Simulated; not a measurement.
**Which settings matter for the resistivity of Tc (P6_3/mmc)**

Wanted: the sensitivity of the electron–phonon results for Tc (P6_3/mmc) to each numerical setting, wrong inputs included. The first relaxation steps of the session are not shown, so no cell shown is the starting entry, unless a step says so.

Calculated with an electronic-structure code; DFT PBE, scalar-relativistic, plane waves, PAW.

## (1) The cell after earlier relaxation steps

It takes space group P6_3/mmc (No. 194, hexagonal). The conventional cell has a = 2.751 Å, b = 2.751 Å, c = 4.403 Å, α = 90.00°, β = 90.00°, γ = 120.00°. Tc has 12 Tc at 2.71 to 2.75 Å nearest.

## (2) Relaxing tightly for phonons

Residual forces and stress shift phonon frequencies, so the cell is relaxed again, with tight thresholds and the mesh and smearing of this input. Earlier relaxation steps are not shown.

Input file input.yaml:

```yaml
crystal:
  lattice:
    - [2.7513498793, 0.0, 0.0]
    - [-1.3756749397, 2.3827388902, 0.0]
    - [0.0, 0.0, 4.4033547095]
  atoms:
    - { symbol: Tc, position: [0.3333333333, 0.6666666667, 0.25] }
    - { symbol: Tc, position: [0.6666666667, 0.3333333333, 0.75] }
kpoints:
  mp_grid: { grid: [12, 12, 8] }
hamiltonian:
  xc: pbe
scf:
  occupations: { method: methfessel_paxton, width: 0.2 }
output:
  forces: true
  stress: true
  eigenvalues: true
relax:
  adjacent_minimum: "off"
  f_tol: 0.001
  max_steps: 60
  cell: { stress_tol: 0.01 }
```

The run is started by

```console
$ dft run input.yaml --threads 16 --pin off --max-ram 122880MiB --backend cuda --events-out ev --progress --plain --runs-dir out
```

Numbers of over 12 decimals in the logs are rounded to 6 here.

The program printed:

```text
[the first part of the log is left out]
  E_hartree    = 644.922176
  E_xc         = -479.034539
  E_vxc        = -589.984614  (∫ρ·V_xc dr)
  E_paw        = -6556.516710  (= ΣΔE_a)
  E_vpaw       = -240.629808  (= ΣTr[D̂ρ^β])
  E_aug_tail   = -0.000060  (compensation charges beyond the density's cutoff)
  E_ewald      = -3843.192327
  E_smearing   = -0.000187  (= −TS)
  E_closure    = 0.000000  (closes the sum)
  Σ components = -10796.085559   (vs F -10796.085559, Δ=0.00e0)
--- Forces (eV/Å), atoms counted from 1 ---
  atom   1  Tc    -0.00000000     0.00000000     0.00000000
  atom   2  Tc     0.00000000    -0.00000000    -0.00000000
  max |Σ_I F_I| component: 1.39e-17 eV/Å
--- Stress (GPa, compression-positive) ---
       -0.000349       0.000000       0.000000
        0.000000      -0.000349      -0.000000
        0.000000      -0.000000       0.001072
  P = ⅓ Tr σ = 0.0001 GPa (0.001 kbar)
--- Band table (eV; the first three rows and the last of 95) ---
  k-point 0: bands = ["-44.6475", "-44.4129", "-17.2523", "-16.1771", "-16.1771", "-15.9932", "-15.9932", "-15.9480", "14.8705", "16.7682", "20.6079", "20.6079", "20.6994", "21.3215", "21.3215", "22.0028", "22.0028", "23.8155", "24.6466"]
  k-point 1: bands = ["-44.6387", "-44.4220", "-17.2052", "-16.1701", "-16.1701", "-16.0005", "-16.0002", "-16.0002", "15.0416", "16.8202", "20.5207", "20.5207", "20.6083", "21.2192", "21.2192", "22.2328", "22.2328", "23.3121", "24.6579"]
  k-point 2: bands = ["-44.6137", "-44.4478", "-17.0702", "-16.1504", "-16.1504", "-16.1488", "-16.0203", "-16.0203", "15.5222", "16.9429", "20.3825", "20.3956", "20.3956", "20.9711", "20.9711", "22.1753", "22.7645", "22.7645", "24.6204"]
  k-point 94: bands = ["-44.3805", "-44.3805", "-16.9896", "-16.9896", "-16.7120", "-16.7120", "-16.1800", "-16.1800", "18.3493", "18.3493", "18.8997", "18.8997", "20.3812", "20.3812", "22.0497", "22.0497", "24.7138", "24.7138", "31.3940"]
--- Relaxed structure (3 steps of the walk, 2 accepted, 1 SCFs on fresh bases) ---
  F+E_penalty+E_count = -10796.08555894 eV   max|allowed force component| = 1.619e-17 eV/Å   (the final SCF, on the basis selected at the relaxed cell)
  cell:  # Å, volume = 28.8629 Å³
    - [2.751168, 2.8865563968227667e-11, 0.0]
    - [-1.375584, 2.382581, 0.0]
    - [0.0, 0.0, 4.403266]
  atoms:
    - { symbol: Tc, position: [0.333333, 0.666667, 0.250000] }
    - { symbol: Tc, position: [0.666667, 0.333333, 0.750000] }
```

Wall time 3.1 s (1 × NVIDIA GB200 with 16 threads of Arm Neoverse V2, shared host); peak memory 1.1 GiB; 7 s of CPU time.

Little changed from the start: no atom moved by 0.005 Å and no cell edge by 0.1 %.

This step gave:

```
pressure          : 1.24e-4 GPa
volume per atom   : 14.43 Å³/atom
metallic on mesh  : yes
gap on the k-mesh : 0 eV
```

The largest force is now zero by symmetry and the largest stress component 0.0011 GPa, small enough for phonons.

## (3) Coupling and resistivity: k mesh 24×24×12

In the harmonic theory a mass change moves the frequencies and leaves λ of an element unchanged.

Input file input.yaml:

```yaml
crystal:
  lattice:
    - [2.7511681375, 0.0, 0.0]
    - [-1.3755840688, 2.3825814971, 0.0]
    - [0.0, 0.0, 4.4032662231]
  atoms:
    - { symbol: Tc, position: [0.3333333333, 0.6666666667, 0.25] }
    - { symbol: Tc, position: [0.6666666667, 0.3333333333, 0.75] }
kpoints:
  mp_grid: { grid: [24, 24, 12] }
hamiltonian:
  xc: pbe
scf:
  occupations: { method: methfessel_paxton, width: 0.2 }
output:
  eigenvalues: true
phonons:
  method: dfpt
  qmesh: [6, 6, 3]
  temperatures: { t_max: 1000, t_step: 50 }
  qpath:
    path:
      - [[0.0, 0.0, 0.0], [0.5, 0.0, 0.0], [0.33333333, 0.33333333, 0.0], [0.0, 0.0, 0.0], [0.0, 0.0, 0.5], [0.5, 0.0, 0.5], [0.33333333, 0.33333333, 0.5], [0.0, 0.0, 0.5]]
      - [[0.5, 0.0, 0.5], [0.5, 0.0, 0.0]]
    npoints: 6
  electrical_resistivity:
    mesh: [24, 24, 12]
    temperatures: [20.0, 50.0, 80.0, 100.0, 150.0, 200.0, 273.0, 300.0, 400.0, 500.0, 600.0, 800.0]
  superconductivity: { mesh: [24, 24, 12], eliashberg_equations: false }
  masses: [{ species: Tc, mass: 97.907 }]
```

The program printed:

```text
[the first part of the log is left out]
DFPT response loops at q = (0, 0, 0.333333) (fractional): mixed as the last ones told, above
[...]
DFPT response loops at q = (0, 0.166667, 0) (fractional): mixed as the last ones told, above
[...]
SCF converged after 8 iterations
[...]
k-point 2: bands = ["-44.6404", "-44.4373", "-17.1787", "-16.1715", "-16.1715", "-16.0501", "-16.0123", "-16.0123", "15.1706", "16.8552", "20.4708", "20.4708", "20.5375", "21.1443", "21.1443", "22.3824", "22.3824", "22.9691", "24.6509"]
  k-point 426: bands = ["-44.3890", "-44.3890", "-16.9970", "-16.9970", "-16.7184", "-16.7184", "-16.1887", "-16.1887", "18.3444", "18.3444", "18.8970", "18.8970", "20.3791", "20.3791", "22.0459", "22.0459", "24.7074", "24.7074", "31.3908"]
--- Phonons (Γ-DFPT): 2 representative perturbations + reference (Σ response iterations 10) ---
  ASR residual: 2.565e-5 → 0.000e0 eV/Å²; symmetrization residual: 7.056e-10 eV/Å²
  ASR residual per site (eV/Å²): 2.57e-5 2.57e-5
  Γ frequencies (cm⁻¹): -35.66 0.00 0.00 0.00 139.71 139.71
--- Phonons (arbitrary-q DFPT): 14 irreducible q on the 6×6×3 mesh ---
  q = [0.0000, 0.0000, 0.0000] (star 1, of the zone-centre solve; hermiticity 2.01e-10, symmetrization 1.00e-10): -35.66 -0.00 0.00 0.00 139.71 139.71
  q = [0.0000, 0.0000, 0.3333] (star 2, 2 solved perturbations in 2172 linear systems a pass and spin channel, the states on 732 of 6912 k-point pairs; hermiticity 4.45e-10, symmetrization 2.22e-10): 77.47 77.47 111.25 111.25 155.58 218.54
  q = [0.0000, 0.1667, 0.0000] (star 6, 3 solved perturbations in 6300 linear systems a pass and spin channel, the states on 2100 of 6912 k-point pairs; hermiticity 1.30e-9, symmetrization 5.41e-13): 74.31 77.16 119.31 137.71 139.35 172.59
  q = [0.0000, 0.1667, 0.3333] (star 12, 3 solved perturbations in 10800 linear systems a pass and spin channel, the states on 3600 of 6912 k-point pairs; hermiticity 9.87e-10, symmetrization 3.54e-13): 101.60 111.57 121.74 147.44 183.06 203.03
  q = [0.0000, 0.3333, 0.0000] (star 6, 3 solved perturbations in 6300 linear systems a pass and spin channel, the states on 2100 of 6912 k-point pairs; hermiticity 7.56e-10, symmetrization 4.74e-13): 112.07 119.22 142.40 173.04 202.34 209.69
  q = [0.0000, 0.3333, 0.3333] (star 12, 3 solved perturbations in 10800 linear systems a pass and spin channel, the states on 3600 of 6912 k-point pairs; hermiticity 8.00e-10, symmetrization 5.85e-13): 124.57 131.83 142.92 156.14 205.46 214.46
  q = [0.0000, -0.5000, 0.0000] (star 3, 3 solved perturbations in 3297 linear systems a pass and spin channel, the states on 1099 of 6912 k-point pairs; hermiticity 5.94e-10, symmetrization 3.34e-13): 115.36 131.81 148.63 203.99 229.92 234.60
  q = [0.0000, -0.5000, 0.3333] (star 6, 3 solved perturbations in 5652 linear systems a pass and spin channel, the states on 1884 of 6912 k-point pairs; hermiticity 7.30e-10, symmetrization 8.90e-13): 123.06 140.14 141.97 146.44 209.05 225.41
  q = [0.1667, 0.1667, 0.0000] (star 6, 2 solved perturbations in 6300 linear systems a pass and spin channel, the states on 2100 of 6912 k-point pairs; hermiticity 6.96e-12, symmetrization 1.37e-13): 117.21 121.59 138.37 144.79 194.19 201.56
  q = [0.1667, 0.1667, 0.3333] (star 12, 2 solved perturbations in 10800 linear systems a pass and spin channel, the states on 3600 of 6912 k-point pairs; hermiticity 5.26e-12, symmetrization 1.09e-12): 112.34 124.60 147.94 160.26 199.45 210.61
  q = [0.1667, 0.3333, 0.0000] (star 12, 3 solved perturbations in 12096 linear systems a pass and spin channel, the states on 4032 of 6912 k-point pairs; hermiticity 9.56e-12, symmetrization 2.55e-14): 140.92 144.40 163.07 189.26 216.08 221.96
  q = [0.1667, 0.3333, 0.3333] (star 24, 3 solved perturbations in 20736 linear systems a pass and spin channel, the states on 6912 of 6912 k-point pairs; hermiticity 8.01e-12, symmetrization 1.87e-14): 102.56 126.55 157.59 165.61 208.97 222.72
  q = [0.3333, 0.3333, 0.0000] (star 2, 2 solved perturbations in 2268 linear systems a pass and spin channel, the states on 763 of 6912 k-point pairs; hermiticity 4.00e-10, symmetrization 2.00e-10): 165.41 184.68 184.70 184.70 221.82 221.82
  q = [0.3333, 0.3333, 0.3333] (star 4, 2 solved perturbations in 3888 linear systems a pass and spin channel, the states on 1308 of 6912 k-point pairs; hermiticity 4.06e-10, symmetrization 2.03e-10): 95.03 95.03 182.82 183.55 222.31 222.31
  sum rule: each row above includes the acoustic sum rule's correction from the zone centre's row sums; it moved no ω² by more than (0.27 cm⁻¹)²
  mesh force constants: q→R imaginary residual 5.49e-19; ASR residual 2.565e-5 → 0.000e0 eV/Å²; symmetrization residual 1.243e-14 eV/Å²
  interpolated dispersion: 50 rows × 6 modes
  density of states and harmonic sums: on the 30×30×15 q-mesh, interpolated from the force constants of a 6×6×3 supercell (no non-analytic term)
  largest difference from the sums on the solved wave vectors: F 9.90e-3 eV, S 1.30e-5 and C_V 3.13e-6 eV/K
  zero-point energy: 0.059134 eV/cell   skipped modes (ω ≤ 0): 5, of them read as no rigid motion or as one in doubt: 2 (5.185e-4 modes/cell left out, lowest -35.66 cm⁻¹)   left out of the sums: 1.23e-4 of the cell's modes: C_V's classical limit lies that fraction below 3 k_B per atom; for a crystal, a wire or a layer, F and S can be off by more, and a phonons.interpolated_qmesh denser along its periods is the remedy for the sampling
```

Run time: 20 s. Hardware: 1 × NVIDIA GB200 with 16 threads; peak memory 4.5 GiB.

The run ended with an error.

The program's message: “electrical resistivity: the mode of lowest frequency at the wavevector [0.0000, 0.0000, 0.0000] is imaginary, -35.66 cm⁻¹ (written negative): the force constants describe an unstable lattice; relax th …”

The run stops because a mode is imaginary on the scattering mesh, where no scattering rate is defined; denser k meshes, other smearings and, between solved wavevectors, finer q meshes show whether the instability is real.

## (4) Coupling and resistivity: k mesh 12×12×6

In the harmonic theory a mass change moves the frequencies and leaves λ of an element unchanged.

input.yaml, as its differences from that of step 3:

```diff
@@ -9,3 +9,3 @@
 kpoints:
-  mp_grid: { grid: [24, 24, 12] }
+  mp_grid: { grid: [12, 12, 6] }
 hamiltonian:
```

The program printed:

```text
[the first part of the log is left out]
[...]
SCF 2 converged in 8 iterations: F = -10796.084657 eV  dr2 = 1.77e-13
[...]
SCF converged after 8 iterations
[...]
k-point 1: bands = ["-44.6332", "-44.4300", "-17.1719", "-16.1651", "-16.1651", "-16.0430", "-16.0058", "-16.0058", "15.1710", "16.8565", "20.4739", "20.4739", "20.5413", "21.1475", "21.1475", "22.3873", "22.3873", "22.9709", "24.6564"]
  k-point 2: bands = ["-44.5908", "-44.4735", "-16.9424", "-16.2912", "-16.1317", "-16.1317", "-16.0397", "-16.0397", "15.9611", "17.0078", "20.2263", "20.3633", "20.3633", "20.7819", "20.7819", "21.3668", "23.1825", "23.1825", "24.5039"]
  k-point 75: bands = ["-44.3817", "-44.3817", "-16.9907", "-16.9907", "-16.7122", "-16.7122", "-16.1818", "-16.1818", "18.3481", "18.3481", "18.8995", "18.8995", "20.3815", "20.3815", "22.0495", "22.0495", "24.7122", "24.7122", "31.3937"]
--- Phonons (Γ-DFPT): 2 representative perturbations + reference (Σ response iterations 10) ---
  ASR residual: 4.156e-5 → 0.000e0 eV/Å²; symmetrization residual: 7.040e-10 eV/Å²
  ASR residual per site (eV/Å²): 4.16e-5 4.16e-5
  Γ frequencies (cm⁻¹): 0.00 0.00 0.00 68.38 142.70 142.70
--- Phonons (arbitrary-q DFPT): 14 irreducible q on the 6×6×3 mesh ---
  q = [0.0000, 0.0000, 0.0000] (star 1, of the zone-centre solve; hermiticity 1.92e-10, symmetrization 9.60e-11): -0.00 -0.00 0.00 68.38 142.70 142.70
  q = [0.0000, 0.0000, 0.3333] (star 2, 2 solved perturbations in 330 linear systems a pass and spin channel, the states on 114 of 864 k-point pairs; hermiticity 4.62e-10, symmetrization 2.31e-10): 77.11 77.11 110.99 110.99 156.22 211.89
  q = [0.0000, 0.1667, 0.0000] (star 6, 3 solved perturbations in 936 linear systems a pass and spin channel, the states on 312 of 864 k-point pairs; hermiticity 1.37e-9, symmetrization 6.09e-13): 72.43 75.32 121.23 135.86 139.17 168.27
  q = [0.0000, 0.1667, 0.3333] (star 12, 3 solved perturbations in 1404 linear systems a pass and spin channel, the states on 468 of 864 k-point pairs; hermiticity 1.04e-9, symmetrization 4.43e-13): 98.42 108.74 120.78 144.01 181.54 196.06
  q = [0.0000, 0.3333, 0.0000] (star 6, 3 solved perturbations in 936 linear systems a pass and spin channel, the states on 312 of 864 k-point pairs; hermiticity 7.99e-10, symmetrization 6.62e-13): 110.68 121.43 137.94 176.43 194.23 206.41
  q = [0.0000, 0.3333, 0.3333] (star 12, 3 solved perturbations in 1404 linear systems a pass and spin channel, the states on 468 of 864 k-point pairs; hermiticity 8.23e-10, symmetrization 6.91e-13): 124.38 130.24 141.98 151.78 202.41 211.29
  q = [0.0000, -0.5000, 0.0000] (star 3, 3 solved perturbations in 516 linear systems a pass and spin channel, the states on 172 of 864 k-point pairs; hermiticity 6.09e-10, symmetrization 2.97e-13): 108.39 135.45 150.20 202.14 226.57 232.54
  q = [0.0000, -0.5000, 0.3333] (star 6, 3 solved perturbations in 774 linear systems a pass and spin channel, the states on 258 of 864 k-point pairs; hermiticity 7.55e-10, symmetrization 3.70e-12): 124.95 134.28 142.22 142.70 202.79 223.73
  q = [0.1667, 0.1667, 0.0000] (star 6, 2 solved perturbations in 936 linear systems a pass and spin channel, the states on 312 of 864 k-point pairs; hermiticity 1.52e-11, symmetrization 7.52e-14): 114.02 118.99 136.11 146.87 190.80 200.22
  q = [0.1667, 0.1667, 0.3333] (star 12, 2 solved perturbations in 1404 linear systems a pass and spin channel, the states on 468 of 864 k-point pairs; hermiticity 4.13e-12, symmetrization 7.08e-13): 113.45 119.07 144.46 154.79 191.92 208.03
  q = [0.1667, 0.3333, 0.0000] (star 12, 3 solved perturbations in 1728 linear systems a pass and spin channel, the states on 576 of 864 k-point pairs; hermiticity 6.29e-12, symmetrization 2.79e-14): 137.01 147.32 161.51 186.76 210.24 222.56
  q = [0.1667, 0.3333, 0.3333] (star 24, 3 solved perturbations in 2592 linear systems a pass and spin channel, the states on 864 of 864 k-point pairs; hermiticity 1.27e-11, symmetrization 7.77e-15): 106.37 125.86 154.26 162.32 203.99 218.61
  q = [0.3333, 0.3333, 0.0000] (star 2, 2 solved perturbations in 360 linear systems a pass and spin channel, the states on 124 of 864 k-point pairs; hermiticity 3.92e-10, symmetrization 1.96e-10): 166.48 180.57 180.57 185.80 224.97 224.97
  q = [0.3333, 0.3333, 0.3333] (star 4, 2 solved perturbations in 540 linear systems a pass and spin channel, the states on 186 of 864 k-point pairs; hermiticity 4.29e-10, symmetrization 2.15e-10): 84.96 84.96 172.71 179.14 216.68 216.68
  sum rule: each row above includes the acoustic sum rule's correction from the zone centre's row sums; it moved no ω² by more than (0.34 cm⁻¹)²
  mesh force constants: q→R imaginary residual 5.83e-19; ASR residual 4.156e-5 → 0.000e0 eV/Å²; symmetrization residual 9.770e-15 eV/Å²
  interpolated dispersion: 50 rows × 6 modes
  density of states and harmonic sums: on the 30×30×15 q-mesh, interpolated from the force constants of a 6×6×3 supercell (no non-analytic term)
  largest difference from the sums on the solved wave vectors: F 8.15e-3 eV, S 1.05e-5 and C_V 2.32e-6 eV/K
  zero-point energy: 0.058234 eV/cell   skipped modes (ω ≤ 0): 5, of them read as no rigid motion or as one in doubt: 2 (5.926e-4 modes/cell left out, lowest -17.12 cm⁻¹)   left out of the sums: 1.36e-4 of the cell's modes: C_V's classical limit lies that fraction below 3 k_B per atom; for a crystal, a wire or a layer, F and S can be off by more, and a phonons.interpolated_qmesh denser along its periods is the remedy for the sampling
```

The job ended after 35 s (1 × NVIDIA GB200 with 16 threads; peak memory 6.2 GiB).

The run ended with an error.

The program's message: “electrical resistivity: the phonon self-energy gives or leaves a mode of imaginary frequency on the scattering mesh, on its own coarse k mesh or nearer the zone's centre than that mesh's first points: …”

The self-energy step leaves a mode imaginary somewhere between the solved wavevectors, and the run stops; that can be an artefact of the interpolation at long waves.

(Part 1 of 5 ends here.)

[Logs are printed without paths, hosts, clocks, repeated set-up lines and the standing remarks that a program may print on its own settings, such as how far it seeks lower states.]

[Hosts, paths, dates, database ids (printed as entryN), source tags and the programs' standing remarks are cut or masked in the printed files.]
